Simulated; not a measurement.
## CaI2 monolayer (1T): phonon inputs changed

Which inputs matter for the phonons of CaI2 monolayer (1T), and which break the run?

Calculated with an electronic-structure code; DFT LDA, scalar-relativistic, plane waves, PAW; PAW set soft_1.

This is a report of a sequence of runs, with most program output left out.

## (1) The starting structure

The cell holds 3 atoms: 1 Ca and 2 I. Its edges and angles: a = 4.346 Å, b = 4.346 Å, c = 30.400 Å, α = 90.0°, β = 90.0°, γ = 120.0°. Vacuum lies along c.

## (2) Zone-centre response

The cell comes from relaxations at this level that are not shown. The zone centre comes first: it holds the modes that light can see, as far as symmetry allows. The response to a homogeneous field gives the Born charges and the dielectric tensor, and its change with displacement the Raman tensors.

input.yaml reads:

```yaml
crystal:
  lattice:
    - [4.3461027275, 0.0, 0.0]
    - [-2.1730513637, 3.7638353694, 0.0]
    - [0.0, 0.0, 30.4]
  atoms:
    - { symbol: Ca, position: [0.0, 0.0, 0.3289473684] }
    - { symbol: I, position: [0.3333333333, 0.6666666667, 0.3866063898] }
    - { symbol: I, position: [0.6666666667, 0.3333333333, 0.2712883471] }
  periodic: [true, true, false]
kpoints:
  mp_grid: { grid: [6, 6, 1] }
hamiltonian:
  xc: lda
  pseudopotentials: { kind: paw, paw: { folder: soft_1 }, xc_functional: pbe }
scf:
  occupations: { method: fixed }
output:
  eigenvalues: true
phonons:
  method: dfpt
  dielectric: true
  raman: true
```

Launch:

```console
$ dft run input.yaml --threads 4 --pin off --max-ram 16384MiB --backend cpu --events-out ev --progress --plain --runs-dir out
```

Wall time 7.8 min (4 threads of Arm Neoverse N1, shared host); peak memory 3 GiB.

Numbers from this step:

```
gap on the k-mesh                                       : 3.545 eV
sum-rule residual before enforcement                    : 8.32e-5 eV/Å²
miss of the charge sum rule                             : 0.002113 e
estimated error of the dielectric tensor                : 0.003865
estimated error of the Born charges                     : 0.01874 e
point group                                             : -3m
area per atom                                           : 5.453 Å²
highest optical mode at the zone centre (no LO-TO term) : 234.8 cm⁻¹
lowest optical zone-centre mode                         : 71.48 cm⁻¹
largest Born charge (third of the trace)                : 1.752 e
```

Without the LO-TO term. Patterns of degenerate modes are one choice out of their space. The modes at Γ (shares of kinetic energy by element, %):

```csv
mode,frequency (cm⁻¹),symmetry,Ca %,I %
1,0.0,acoustic,14,86
2,0.0,acoustic,14,86
3,0.0,acoustic,14,86
4,71.5,Eg,0,100
5,71.5,Eg,0,100
6,92.1,A1g,0,100
7,166.9,Eu,86,14
8,166.9,Eu,86,14
9,234.8,A2u,86,14
```

Displacements in mode 4 (71.5 cm⁻¹), the largest set to 1:
```
Ca1  0.00  0.00  0.00
I2   1.00  0.09  0.00
I3  -1.00 -0.09  0.00
```

Displacements in mode 9 (234.8 cm⁻¹), the largest set to 1:
```
Ca1  0.00  0.00  1.00
I2   0.00  0.00 -0.16
I3   0.00  0.00 -0.16
```

Before it was imposed, the acoustic sum rule was missed by 8.3e-5 eV/Å² and the charge sum rule by 0.0021 e. Small misses are needed for a sound result but don't prove that mesh and cutoff are converged. The lowest optical mode is real, 71.5 cm⁻¹.

## (3) Phonons on a q mesh

Stability and thermal properties need the whole zone. Linear response on a 3×3×1 q mesh gives force constants as far as a supercell of that size would, and the tensors from the zone-centre run are typed in so that the long-range dipole term is interpolated apart.

input.yaml, the sections that differ from step 2:

```yaml
phonons:
  method: dfpt
  qmesh: [3, 3, 1]
  temperatures: { t_max: 1000, t_step: 50 }
  qpath:
    path:
      - [0.0, 0.0, 0.0]
      - [0.5, 0.0, 0.0]
      - [0.33333333, 0.33333333, 0.0]
      - [0.0, 0.0, 0.0]
    npoints: 10
  isolated: true
  non_analytic_term:
    high_frequency_dielectric_tensor: [[1.707, 0.0, 0.0], [0.0, 1.707, 0.0], [0.0, 0.0, 1.1702]]
    born_effective_charges:
      - { species: Ca, tensor: [[2.4215, 0.0, 0.0], [0.0, 2.4215, 0.0], [0.0, 0.0, 0.412]] }
      - { species: I, tensor: [[-1.2108, 0.0, 0.0], [0.0, -1.2108, 0.0], [0.0, 0.0, -0.206]] }
      - { species: I, tensor: [[-1.2108, 0.0, 0.0], [0.0, -1.2108, 0.0], [0.0, 0.0, -0.206]] }
    source: "zone-centre run at this cell"
# crystal, kpoints, hamiltonian, scf, output: as in step 2
```

The job ended after 4.7 min (4 threads; peak memory 1.4 GiB).

Numbers from this step:

| Item | Value |
| --- | --- |
| sum-rule residual before enforcement | 1.43e-4 eV/Å² |
| lowest frequency on the path | -0.8400 cm⁻¹ |
| highest frequency on the path or at a solved wavevector | 234.8 cm⁻¹ |
| lowest mode on the q mesh (acoustic modes at Γ apart) | 27.16 cm⁻¹ |

Frequencies (cm⁻¹) solved at each irreducible wavevector; negative means imaginary. Frequencies by wavevector, by row:

```csv
q in reciprocal lattice units,star,mode 1,mode 2,mode 3,mode 4,mode 5,mode 6,mode 7,mode 8,mode 9
0 0 0,1,0,0,0,71.5,71.5,92.1,166.9,166.9,234.8
0 0.3333 0,6,27.2,38.5,59.7,71.1,83.1,89.9,168.5,178,219.9
0.3333 0.3333 0,2,36.6,64.1,64.1,76.5,76.5,87.5,165.4,195.7,195.7
```

Symmetry leaves 3 wavevectors to solve. The lowest mode among them, the acoustic zeros apart, lies at q = (0, 0.333, 0) and is real, 27.2 cm⁻¹.

## (4) Test: Fermi-Dirac smearing 1 eV

The change under test: Fermi-Dirac smearing 1 eV. Smearing changes how the states near the Fermi level or the gap screen a displacement. Against the base run the input also has a 2×2×1 q mesh, no typed dielectric and Born tensors and a cap on SCF iterations.

input.yaml, the sections that differ from step 3:

```yaml
scf:
  occupations: { method: fermi_dirac, width: 1.0 }
  max_iter: 60
phonons:
  method: dfpt
  qmesh: [2, 2, 1]
  temperatures: { t_max: 1000, t_step: 50 }
  qpath:
    path:
      - [0.0, 0.0, 0.0]
      - [0.5, 0.0, 0.0]
      - [0.33333333, 0.33333333, 0.0]
      - [0.0, 0.0, 0.0]
    npoints: 10
# crystal, kpoints, hamiltonian, output: as in step 3
```

Elapsed: 14 s, on 4 threads; peak memory 1 GiB.

Residual by cycle:

cycle, log10 residual and a bar from the least value:
```
        1        0.2 ##############################
        2       -0.1 #############################
        3       -1.4 ##########################
        4       -3.3 ######################
        5       -4.6 ###################
        6       -5.8 ################
        7       -7.3 #############
        8       -8.9 #########
        9      -10.9 #####
       10      -12.8
```

The run ended with an error.

After 10 cycles the residual stands at 1.5e-13.

The program's message: “refused after 10 iterations: slab_electrons_in_vacuum = 2.38e-4 (threshold 1.00e-6); electrons that its smearing lays highest leave the slab for the vacuum on both its sides, from a quarter of the vec …”

The fault put into the input: a smearing of electronvolts.

## (5) Test: symmetry off

The change under test: symmetry off. The result should not change, only the cost. Against the base run the input also has no typed dielectric and Born tensors and no q mesh.

input.yaml, the sections that differ from step 4:

```yaml
crystal:
  lattice:
    - [4.3461027275, 0.0, 0.0]
    - [-2.1730513637, 3.7638353694, 0.0]
    - [0.0, 0.0, 30.4]
  atoms:
    - { symbol: Ca, position: [0.0, 0.0, 0.3289473684] }
    - { symbol: I, position: [0.3333333333, 0.6666666667, 0.3866063898] }
    - { symbol: I, position: [0.6666666667, 0.3333333333, 0.2712883471] }
  symmetry: { detect: false }
  periodic: [true, true, false]
scf:
  occupations: { method: fixed }
phonons:
  method: dfpt
# kpoints, hamiltonian, output: as in step 4
```

Elapsed: 2.3 min, on 4 threads; peak memory 1.3 GiB.

This step gave:

| Property | Result |
| --- | --- |
| sum-rule residual before enforcement | 2.06e-4 eV/Å² |

Without the LO-TO term. Patterns of degenerate modes are one choice out of their space. Modes at Γ, with each element's share of the kinetic energy:

```csv
mode,frequency (cm⁻¹),symmetry,Ca %,I %
1,0.0,acoustic,14,86
2,0.0,acoustic,14,86
3,0.0,acoustic,14,86
4,71.5,Eg,0,100
5,71.5,Eg,0,100
6,92.1,A1g,0,100
7,166.9,Eu,86,14
8,166.9,Eu,86,14
9,234.8,A2u,86,14
```

With symmetry off the modes at Γ move by less than 0.1 cm⁻¹.

## (6) Test: Fermi-Dirac smearing 0.25 eV

The change under test: Fermi-Dirac smearing 0.25 eV. Smearing changes how the states near the Fermi level or the gap screen a displacement. Against the base run the input also has a 2×2×1 q mesh and no typed dielectric and Born tensors.

input.yaml, the sections that differ from step 5:

```yaml
crystal:
  lattice:
    - [4.3461027275, 0.0, 0.0]
    - [-2.1730513637, 3.7638353694, 0.0]
    - [0.0, 0.0, 30.4]
  atoms:
    - { symbol: Ca, position: [0.0, 0.0, 0.3289473684] }
    - { symbol: I, position: [0.3333333333, 0.6666666667, 0.3866063898] }
    - { symbol: I, position: [0.6666666667, 0.3333333333, 0.2712883471] }
  periodic: [true, true, false]
scf:
  occupations: { method: fermi_dirac, width: 0.25 }
phonons:
  method: dfpt
  qmesh: [2, 2, 1]
  temperatures: { t_max: 1000, t_step: 50 }
  qpath:
    path:
      - [0.0, 0.0, 0.0]
      - [0.5, 0.0, 0.0]
      - [0.33333333, 0.33333333, 0.0]
      - [0.0, 0.0, 0.0]
    npoints: 10
# kpoints, hamiltonian, output: as in step 5
```

Wall time 3.2 min (4 threads); peak memory 1.4 GiB.

Numbers from this step:

```yaml
sum_rule_residual_before_enforcement: 9.69e-5 eV/Å²
lowest_frequency_on_the_path: -1.887 cm⁻¹
highest_frequency_on_the_path_or_at_a_solved_wavevector: 234.6 cm⁻¹
highest_optical_mode_at_the_zone_centre_no_lo_to_term: 234.6 cm⁻¹
lowest_mode_on_the_q_mesh_acoustic_modes_at_gamma_apart: 36.55 cm⁻¹
```

Frequencies (cm⁻¹) solved at each irreducible wavevector; negative means imaginary. Frequencies by wavevector, by row:

```csv
q in reciprocal lattice units,star,mode 1,mode 2,mode 3,mode 4,mode 5,mode 6,mode 7,mode 8,mode 9
0 0 0,1,0,0,0,71.5,71.5,92.1,167,167,234.6
0 -0.5 0,3,36.5,44.5,67.4,70.6,79.6,91.3,167.3,169.1,223.2
```

Without the LO-TO term. Patterns of degenerate modes are one choice out of their space. Modes at Γ, with each element's share of the kinetic energy:

```csv
mode,frequency (cm⁻¹),symmetry,Ca %,I %
1,0.0,acoustic,14,86
2,0.0,acoustic,14,86
3,0.0,acoustic,14,86
4,71.5,Eg,0,100
5,71.5,Eg,0,100
6,92.1,A1g,0,100
7,167.0,Eu,86,14
8,167.0,Eu,86,14
9,234.6,A2u,86,14
```

With Fermi-Dirac smearing 0.25 eV the modes at Γ move by up to 0.2 cm⁻¹. The gap is many times the width, so the smearing changes the occupations by next to nothing.

## (7) What came out

```yaml
highest_optical_mode_at_the_zone_centre_no_lo_to_term_base: 235 cm⁻¹
lowest_optical_zone_centre_mode_base: 71.5 cm⁻¹
highest_optical_mode_at_the_zone_centre_no_lo_to_term_symmetry_off: 235 cm⁻¹
lowest_optical_zone_centre_mode_symmetry_off: 71.5 cm⁻¹
highest_optical_mode_at_the_zone_centre_no_lo_to_term_fermi_dirac_smearing_0p25_ev: 235 cm⁻¹
lowest_optical_zone_centre_mode_fermi_dirac_smearing_0p25_ev: 71.5 cm⁻¹
```

With Fermi-Dirac smearing 1 eV the run ended with an error: a smearing of electronvolts. With symmetry off the modes at Γ move by less than 0.1 cm⁻¹. With Fermi-Dirac smearing 0.25 eV the modes at Γ move by up to 0.2 cm⁻¹. The gap is many times the width, so the smearing changes the occupations by next to nothing. In a sheet or slab the interpolated bending branch near Γ is rough, since the rotational sum rule isn't imposed. Dielectric tensors refer to the cell with its vacuum. Spin-orbit coupling is left out, which can matter for the heavy elements here. The PAW files were made for PBE and serve the other functionals too. The starting cell was built on a prototype and not taken from a measurement. These are harmonic frequencies at zero temperature: anharmonic shifts, linewidths and thermal expansion are left out.

[Logs are printed without paths, hosts, clocks, repeated set-up lines and the standing remarks that a program may print on its own settings, such as how far it seeks lower states.]

[Hosts, paths, dates, database ids (printed as entryN), source tags and the programs' standing remarks are cut or masked in the printed files.]
